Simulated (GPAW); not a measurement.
## W chain with one Ti atom in line: current against bias, fitted and tested on a withheld row

System: W chain with one Ti atom in line, 16 W and 1 Ti in the cell. Cell as run: a = 9.000, b = 9.000, c = 38.152 Å, angles 90.0, 90.0, 90.0°, 17 atoms. From the study “Ballistic transport through a W chain with one Ti atom in line, from relaxation to T(E)”.

Method: GPAW LCAO, PAW setups; relaxation of the junction within the symmetry of its start, lead ends held; GPAW LCAO, PAW setups; Landauer transmission from Green's functions with principal layers (ASE), zero bias (GPAW 26.7.0). Settings shared by all rows: DZP basis, PBE, grid spacing 0.2 Å, smearing width 0.1 eV, energies (-2, 2, 0.025) eV, broadening 0.0001 eV, 1×1×2 SCF mesh, 10 k-points along the leads, period 11.25 Å, temperature 300 K. The leads kept an estimated spacing and the cell its length, so the junction may be under some tension or compression. The geometry comes from the orbital basis, which tends to overbind, and kept the symmetry of the start, so a structure of lower symmetry may lie lower. The run had no spin polarisation, so a magnetic state, which chains and small molecules with open shells often have, wasn't tested. Spin-orbit coupling is left out, which matters for the heavy atoms here. The currents use the zero-bias T(E) throughout, which holds only while the bias is small against the distance to the nearest feature.

Current through one cell, from the zero-bias transmission. not self-consistent under bias; the bias window is split evenly.

Results; the value marked ? is withheld:

| bias (V) | current (μA) |
| --- | --- |
| 0.1 | 35.6 |
| 0.2 | 71.0 |
| 0.5 | 175.2 |
| 1 | ? |
| 1.5 | 502.2 |
| 2 | 661.8 |

**Question.** What current should the row at bias = 1 V hold? Fit a suitable law to the other rows.

**Law.** With a transmission fixed at zero bias and a window split evenly, the current is odd in the bias: the first term is the conductance and the next ones follow the change of the transmission across the window. In symbols, I = c1 V + c3 V³ + c5 V⁵, with current in μA.

**Fit.** Least squares on 5 rows gives c1 = 353.719, c3 = -11.896 and c5 = 1.5479.

| bias (V) | computed | fit | computed − fit |
| --- | --- | --- | --- |
| 0.1 | 35.6 | 35.36 | 0.24 |
| 0.2 | 71.0 | 70.65 | 0.35 |
| 0.5 | 175.2 | 175.42 | -0.22 |
| 1.5 | 502.2 | 502.18 | 0.02 |
| 2 | 661.8 | 661.80 | 0.00 |

In this fit the linear term is a conductance of 4.57 G₀ (G₀ = 77.48 μS).

**Prediction.** At bias = 1 V the law predicts 343.37 μA. The computed value is 341.9 μA, 1.47 below the prediction (0.4 % of it). The row lies between fitted rows, so this is an interpolation. The miss is 6.9 times the rms residual of the fit, 0.21.

Run time: 3.8 min on 1 thread of Arm Neoverse V2, shared host (GPAW, transmission, PBE, LCAO, TiW16, 17 atoms, k-mesh 1×1×2, basis dzp, transverse mesh 1×1).

[Hosts, paths, dates, database ids (printed as entryN), source tags and the programs' standing remarks are cut or masked in the printed files.]
